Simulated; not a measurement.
**Cd4TeSe3 (ordered model alloy, started on the CdTe lattice) (Amm2): band gap by G0W0 on LDA**

Aim: the quasiparticle gap of Cd4TeSe3 (ordered model alloy, started on the CdTe lattice) (Amm2), starting from LDA.

Program: an electronic-structure code. Level of theory: LDA, then G0W0 on it, plane waves, PAW. Results are calculated unless marked as measured.

### Step 1. The structure

The structure is orthorhombic, space group Amm2 (No. 38). Conventional cell: a = 4.321 Å, b = 8.644 Å, c = 12.209 Å, α = 90.00°, β = 90.00°, γ = 90.00°. Nearest to Cd lie 3 Se at 2.61 to 2.62 Å and 1 Te at 2.74 Å. Nearest to Cd lie 2 Se at 2.59 Å and 2 Te at 2.73 Å. Nearest to Cd lie 4 Se at 2.63 to 2.64 Å. Nearest to Te lie 4 Cd at 2.73 to 2.74 Å. Nearest to Se lie 4 Cd at 2.59 to 2.64 Å. Se has 4 Cd at 2.61 to 2.63 Å nearest. It derives from CdTe. Farther neighbours and most contacts between anions are not listed.

The structure was relaxed with LDA. The runs that relaxed it are not among those shown. Spin-orbit coupling is left out unless a step names it.

The logs state that the PAW files were generated under PBE.

### Step 2. The LDA band structure

Levels along a band path and on the mesh show where this functional puts the band edges.

This step: DFT, LDA, plane waves, PAW; PAW set soft_1.

Input file input.yaml:

```yaml
crystal:
  lattice:
    - [-0.0005829558, 6.1043787908, -6.1118225616]
    - [6.1118225616, 6.1043787908, 0.0005829558]
    - [6.1112396058, 0.0, -6.1112396058]
  atoms:
    - { symbol: Cd, position: [0.0053083752, -0.0141643052, 0.004427965] }
    - { symbol: Cd, position: [0.0103522781, 0.5103522781, -0.0103522781] }
    - { symbol: Cd, position: [0.4858356948, 0.5053083752, 0.004427965] }
    - { symbol: Cd, position: [0.4986772361, -0.0013227639, 0.0013227639] }
    - { symbol: Cd, position: [0.0103522781, 0.5103522781, 0.4896477219] }
    - { symbol: Cd, position: [0.0053083752, -0.0141643052, 0.504427965] }
    - { symbol: Cd, position: [0.4986772361, -0.0013227639, 0.5013227639] }
    - { symbol: Cd, position: [0.4858356948, 0.5053083752, 0.504427965] }
    - { symbol: Te, position: [0.8742399268, 0.3742399268, 0.8757600732] }
    - { symbol: Se, position: [0.8724662471, 0.8776548558, 0.8749394486] }
    - { symbol: Se, position: [0.3754653861, 0.8754653861, 0.8745346139] }
    - { symbol: Se, position: [0.3776548558, 0.3724662471, 0.8749394486] }
    - { symbol: Se, position: [0.8724662471, 0.8776548558, 0.3749394486] }
    - { symbol: Te, position: [0.8742399268, 0.3742399268, 0.3757600732] }
    - { symbol: Se, position: [0.3776548558, 0.3724662471, 0.3749394486] }
    - { symbol: Se, position: [0.3754653861, 0.8754653861, 0.3745346139] }
kpoints:
  mp_grid: { grid: [4, 4, 4] }
  band_path:
    path:
      - [[0.0, 0.0, 0.0], [0.5, 0.0, 0.0]]
      - [[0.0, 0.5, 0.0], [0.0, 0.0, 0.0], [0.0, 0.0, 0.5]]
      - [[0.5, 0.5, 0.5], [0.0, 0.0, 0.0]]
    npoints: 10
hamiltonian:
  xc: lda
  pseudopotentials: { kind: paw, paw: { folder: soft_1 }, xc_functional: pbe }
scf:
  occupations: { method: fermi_dirac, width: 0.02 }
  n_extra_bands: 9
output:
  eigenvalues: true
  write_density: true
  write_potential: true
  elf: true
  volumetric_format: npy
```

Launch:

```console
$ dft run input.yaml --threads 4 --pin off --max-ram 17510MiB --backend cpu --events-out ev --progress --plain --runs-dir out
```

Numbers of over 12 decimals in the logs are rounded to 6 here.

The program printed:

```text
scf.n_extra_bands = 9 over 144 filled bands (N_el = 288.0): the run solves 153 bands
Engine: dft, aarch64-unknown-linux-gnu
Pseudopotentials: kind: paw
Pseudopotential: Cd, paw, valence charge 20, recommended cutoff 420 eV (normal), soft_1/Cd.paw
Pseudopotential: Te, paw, valence charge 16, recommended cutoff 420 eV (normal), soft_1/Te.paw
Pseudopotential: Se, paw, valence charge 16, recommended cutoff 420 eV (normal), soft_1/Se.paw
Functional definition: SPW92
  exchange = slater_x
  correlation = pw_c
Crystal: 16 atoms, lattice volume = 456.051 Å³
Basis set: ecut = 420 eV, 8873 PW (Γ)
Bands: 153, of which v1, the nominal top of the filled ones, is band 144 counted from 1 (143 counted from 0)
Symmetry: 8 space group operations
Space group: Amm2 (ITA 38), of the structure as read, at distance tolerance 7.7e-5 Å
k-points: 18 of 64 (time reversal used)
Non-local potential: Cd, projectors of the file, l = 0: 3, l = 1: 2, l = 2: 2, l = 3: 1
Non-local potential: Te, projectors of the file, l = 0: 2, l = 1: 2, l = 2: 2, l = 3: 1
Non-local potential: Se, projectors of the file, l = 0: 2, l = 1: 2, l = 2: 3, l = 3: 1
PAW form: soft (Blöchl's): semilocal exchange-correlation on the pseudo side does not see the compensation charge
PAW frozen core: Cd, regenerated for the run's functional, and the local potential with it (the file was generated under x = pbe(κ = 0.804, μ = 0.219515), c = pbe(β = 0.066725))
PAW frozen core: Te, regenerated for the run's functional, and the local potential with it (the file was generated under x = pbe(κ = 0.804, μ = 0.219515), c = pbe(β = 0.066725))
PAW frozen core: Se, regenerated for the run's functional, and the local potential with it (the file was generated under x = pbe(κ = 0.804, μ = 0.219515), c = pbe(β = 0.066725))
PAW one-centre angular grid: Cd, 590 points (default); XC on 64 Gauss nodes
PAW one-centre angular grid: Te, 590 points (default); XC on 64 Gauss nodes
PAW one-centre angular grid: Se, 590 points (default); XC on 64 Gauss nodes
Initial density: superposition of atomic densities (chi_scale 0.1, normalization cell, long waves kept (reshape's long-wave potential 0.09 eV rms))
Initial wavefunctions: pseudopotential atomic-orbital guess
Functional: x = slater, c = lda
SCF iter   1: F=—  HF=-110909.947064 eV  |F-HF|=—  |Δ(HF+E_count)|=         —  Δρ=4.29e-2  dr2=1.23e1  ethr=3.10e-3  ⟨swp⟩=6.1  Hψ=10427  notcnv=0
preconditioner: auto → Resta (q_TF=auto, 2.527 Å⁻¹)  ε∞=5.1  [insulator: Δε(μ)=0.115 eV  Ē_g=10.271 eV  σ=0.020 eV  W_gap=0.89  n_scr=136 (ndim 8)  ℏωp=20.9 eV  f_vac=0.150  D(μ)=0.18/eV (n_scr^D=0)  ε∞_Penn≈5.1]
SCF iter   2: F=—  HF=-110906.296608 eV  |F-HF|=—  |Δ(HF+E_count)|=    3.65e0  Δρ=1.77e-2  dr2=2.04e0  ethr=3.10e-3  ⟨swp⟩=3.0  Hψ=4821  notcnv=0  defer=49
SCF iter   3: F=—  HF=-110905.573421 eV  |F-HF|=—  |Δ(HF+E_count)|=   7.23e-1  Δρ=6.68e-3  dr2=2.79e-1  ethr=7.07e-4  ⟨swp⟩=3.2  Hψ=6549  notcnv=0  defer=49
SCF iter   4: F=—  HF=-110905.485122 eV  |F-HF|=—  |Δ(HF+E_count)|=   8.83e-2  Δρ=1.62e-3  dr2=2.94e-2  ethr=9.69e-5  ⟨swp⟩=3.5  Hψ=5762  notcnv=0  defer=50
SCF iter   5: F=—  HF=-110905.478799 eV  |F-HF|=—  |Δ(HF+E_count)|=   6.32e-3  Δρ=6.82e-4  dr2=4.11e-3  ethr=1.02e-5  ⟨swp⟩=2.5  Hψ=5156  notcnv=0  defer=52
SCF iter   6: F=—  HF=-110905.477688 eV  |F-HF|=—  |Δ(HF+E_count)|=   1.11e-3  Δρ=2.98e-4  dr2=7.05e-4  ethr=1.43e-6  ⟨swp⟩=2.0  Hψ=4826  notcnv=0  defer=52
SCF iter   7: F=—  HF=-110905.477629 eV  |F-HF|=—  |Δ(HF+E_count)|=   5.91e-5  Δρ=6.14e-5  dr2=2.42e-5  ethr=2.45e-7  ⟨swp⟩=2.6  Hψ=4356  notcnv=0  defer=52
SCF iter   8: F=—  HF=-110905.477986 eV  |F-HF|=—  |Δ(HF+E_count)|=   3.57e-4  Δρ=1.95e-5  dr2=2.40e-6  ethr=8.39e-9  ⟨swp⟩=2.1  Hψ=5099  notcnv=0  defer=52
SCF iter   9: F=—  HF=-110905.477986 eV  |F-HF|=—  |Δ(HF+E_count)|=   1.13e-7  Δρ=9.71e-6  dr2=4.85e-7  ethr=8.34e-10  ⟨swp⟩=2.0  Hψ=5294  notcnv=0  defer=52
SCF iter  10: F=-110905.477986 eV  HF=-110905.477986 eV  |F-HF|=2.40e-8  |Δ(HF+E_count)|=   7.17e-8  Δρ=3.36e-6  dr2=7.41e-8  ethr=3.47e-11  ⟨swp⟩=9.9  Hψ=11854  notcnv=0
SCF 1 converged in 10 iterations: F = -110905.477986 eV  dr2 = 7.41e-8
  greatest PAW one-centre occupation: 1.001 electrons in one spin orbital (limit 2), on the Cd atom at site 4 (counted from 0), in its partial waves of l = 0
NSCF: frozen V_eff on 43 k-points
SCF converged after 10 iterations
Free energy (F): -110905.477986 eV
Harris-Foulkes:  -110905.477986 eV  (|F-HF|=2.40e-8)
Internal energy: -110905.477819 eV  (E = F + TS)
E sigma→0 (E₀):  -110905.477902 eV
Entropy (-TS):   -0.000167 eV (-0.010 meV/atom)
Fermi energy:    7.821128 eV
--- Per-component energies (eV) ---
  E_band       = -6932.651448
  E_kinetic    = 4548.445385
  E_local      = -50931.783117  (includes V_loc(G=0)·N_el)
  E_nonlocal   = -940.269724
  E_hartree    = 24573.456526
  E_xc         = -1999.911050
  E_vxc        = -2320.301527  (∫ρ·V_xc dr)
  E_paw        = -53020.459473  (= ΣΔE_a)
  E_vpaw       = -6435.679107  (= ΣTr[D̂ρ^β])
  E_aug_tail   = 0.000421  (compensation charges beyond the density's cutoff)
  E_ewald      = -33155.750787
  E_core_change = 20.793999  (= ΣΔE_core)
  E_smearing   = -0.000167  (= −TS)
  E_closure    = 0.000000  (closes the sum)
  Σ components = -110905.477986   (vs F -110905.477986, Δ=0.00e0)
--- Band table (eV; the first three rows and the last of 18) ---
  k-point 0: bands = [... 140 lower, 6.9893, 7.5892, 7.6216, 7.7509, 7.8911, 9.4061, 9.4344, 9.7283, ... 5 higher]
  k-point 1: bands = [... 140 lower, 6.9008, 6.9760, 7.4507, 7.5067, 8.9208, 9.5964, 10.1422, 10.2537, ... 5 higher]
  k-point 2: bands = [... 140 lower, 7.1652, 7.1652, 7.1782, 7.1782, 9.5574, 9.5574, 10.8227, 10.8227, ... 5 higher]
  k-point 17: bands = [... 140 lower, 6.5062, 6.6237, 6.9298, 7.2207, 10.4977, 10.6273, 10.8923, 10.9239, ... 5 higher]
```

It took 2 min on 4 threads of Arm Neoverse V1, shared host; peak memory 3.1 GiB.

Reading the cycles: dr2 is the Hartree energy of the density residual (eV), the measure of convergence; HF is the Harris–Foulkes estimate of the energy, which meets the free energy F at convergence.

This step gave:

```
filled bands         : 144
gap                  : 0.1402 eV
valence top at       : Γ
conduction bottom at : Γ
least direct gap     : 0.1402 eV
```

Over mesh and path the gap is 0.140 eV, in a supercell, where edges may be folded.

Electronic bands along the path, in eV, zero at the top of the highest nominally filled band:

```
    point  band 141  band 142  band 143  band 144  band 145  band 146  band 147  band 148
        Γ     -0.76     -0.16     -0.13      0.00      0.14      1.66      1.68      1.98
  halfway     -0.99     -0.93     -0.26     -0.12      1.16      1.91      2.36      2.57
        X     -0.87     -0.87     -0.42     -0.25      1.64      2.04      3.03      3.04
jump to Y     -0.87     -0.87     -0.42     -0.25      1.64      2.04      3.03      3.04
  halfway     -0.99     -0.93     -0.26     -0.12      1.16      1.91      2.36      2.57
        Γ     -0.76     -0.16     -0.13      0.00      0.14      1.66      1.68      1.98
  halfway     -0.85     -0.77     -0.30     -0.24      1.17      1.85      2.39      2.50
        Z     -0.59     -0.59     -0.57     -0.57      1.81      1.81      3.07      3.07
jump to R     -0.59     -0.59     -0.57     -0.57      1.81      1.81      3.07      3.07
  halfway     -0.85     -0.77     -0.30     -0.24      1.17      1.85      2.39      2.50
        Γ     -0.76     -0.16     -0.13      0.00      0.14      1.66      1.68      1.98
```

Electrostatic potential energy in the ac plane at fractional y = 0.372, with atoms of Te and Se within 0.2 Å of it. With pseudopotentials it is smooth inside the atoms' cores, unlike the true potential.

Ten even steps from '_' (-23 eV) to '@' (13 eV), each cell a mean:
```
%%######%%%%++----==**%%%%####%%%%##..____..++%%
%%%%%%%%%%%%====##**==**%%%%%%%%%%##..::##++..++
##%%@@@@@@%%++==@@@@**==%%@@@@@@@@%%--::@@@@++..
++%%@@@@@@@@%%==**@@%%--**@@@@@@@@@@**..==@@**__
==%%@@@@@@@@@@##======--**%%@@@@@@@@%%++......__
**%%@@@@@@@@@@@@##++====##@@@@@@@@@@@@%%**--..::
%%%%@@@@@@@@@@@@@@%%%%%%%%@@@@@@@@@@@@@@@@%%####
%%@@@@@@@@@@@@@@@@@@%%%%%%@@@@@@@@@@@@@@@@@@%%%%
%%%%@@@@@@@@@@@@@@@@%%####%%@@@@@@@@@@@@@@@@%%%%
****%%@@@@@@@@@@@@@@%%**++**%%@@@@@@@@@@@@@@%%##
**++**%%@@@@@@@@@@@@%%**====**%%@@%%%%%%%%@@%%##
##++++##%%%%##****%%%%##**++**%%%%##++====##%%%%
%%######%%%%++----==**%%%%####%%%%##..____..++%%
%%%%%%%%%%%%====##**==**%%%%%%%%%%##..::##++..++
##%%@@@@@@%%++==@@@@**==%%@@@@@@@@%%--::@@@@++..
++%%@@@@@@@@%%==**@@%%--**@@@@@@@@@@**..==@@**__
==%%@@@@@@@@@@##======--**%%@@@@@@@@%%++......__
**%%@@@@@@@@@@@@##++====##@@@@@@@@@@@@%%**--..::
%%%%@@@@@@@@@@@@@@%%%%%%%%@@@@@@@@@@@@@@@@%%####
%%@@@@@@@@@@@@@@@@@@%%%%%%@@@@@@@@@@@@@@@@@@%%%%
%%%%@@@@@@@@@@@@@@@@%%####%%@@@@@@@@@@@@@@@@%%%%
****%%@@@@@@@@@@@@@@%%**++**%%@@@@@@@@@@@@@@%%##
**++**%%@@@@@@@@@@@@%%**====**%%@@%%%%%%%%@@%%##
##++++##%%%%##****%%%%##**++**%%%%##++====##%%%%
```
Columns run along a (8.6 Å; values clipped at the 3rd and 97th percentile), rows up along c (8.6 Å). Atoms in or near the plane, at fractional coordinates: Te at (0.87, 0.88), Se at (0.38, 0.87), Te at (0.87, 0.38), Se at (0.38, 0.37).

Valence density in the ac plane at fractional y = 0.372, with atoms of Te and Se within 0.2 Å of it. It is the smooth field of the valence electrons, not physical close to the nuclei.

Values in e/Å³, 13 rows by 16 columns, each cell a mean:
```
 0  0  0  0  1  4  3  1  0  0  0  0  1  5  3  1
 0  0  0  0  1 14 29  3  0  0  0  0  1  9 13  3
 0  0  0  0  0  1  4  2  0  0  0  0  0  1  4  2
 0  0  0  0  0  0  0  0  0  0  0  0  0  0  0  0
 0  0  0  0  0  0  0  0  0  0  0  0  0  0  0  0
 1  0  0  0  0  0  0  0  1  0  0  0  0  0  0  0
 0  0  0  0  1  1  1  0  0  0  0  0  1  1  1  0
 0  0  0  0  1 13 16  1  0  0  0  0  2  9  8  1
 0  0  0  0  0  5 19  3  0  0  0  0  1  4 10  3
 0  0  0  0  0  0  1  1  0  0  0  0  0  0  1  1
 0  0  0  0  0  0  0  0  0  0  0  0  0  0  0  0
 0  0  0  0  0  0  0  0  0  0  0  0  0  0  0  0
 1  1  0  0  0  0  0  0  1  0  0  0  0  0  0  0
```
Columns run along a (8.6 Å), rows up along c (8.6 Å). Atoms in or near the plane, at fractional coordinates: Te at (0.87, 0.88), Se at (0.38, 0.87), Te at (0.87, 0.38), Se at (0.38, 0.37).

(Part 1 of 2 ends here.)

[Paths, hosts, dates, memory and timing lines, banners, echoed tables and standing remarks are left out of the program output.]

[Logs are printed without paths, hosts, clocks, repeated set-up lines and the standing remarks that a program may print on its own settings, such as how far it seeks lower states.]

[Runs of the session that timed out or met a known fault of the program may be left out.]

[Cells called generated may have been cut or substituted from an entry of the Crystallography Open Database or the Materials Project.]

[Hosts, paths, dates, database ids (printed as entryN), source tags and the programs' standing remarks are cut or masked in the printed files.]

[Where an RPA ε∞ is given, it is that of the G0W0 mesh and is not shown converged in it. Names of k-points follow the symmetry that the program found, which can be lower than the space group named. Band edges on a path are those of the sampled points; other points can move an edge, and change direct to indirect where valleys lie close.]

[Hybrid gaps are those of their k-mesh and are not shown converged in it.]
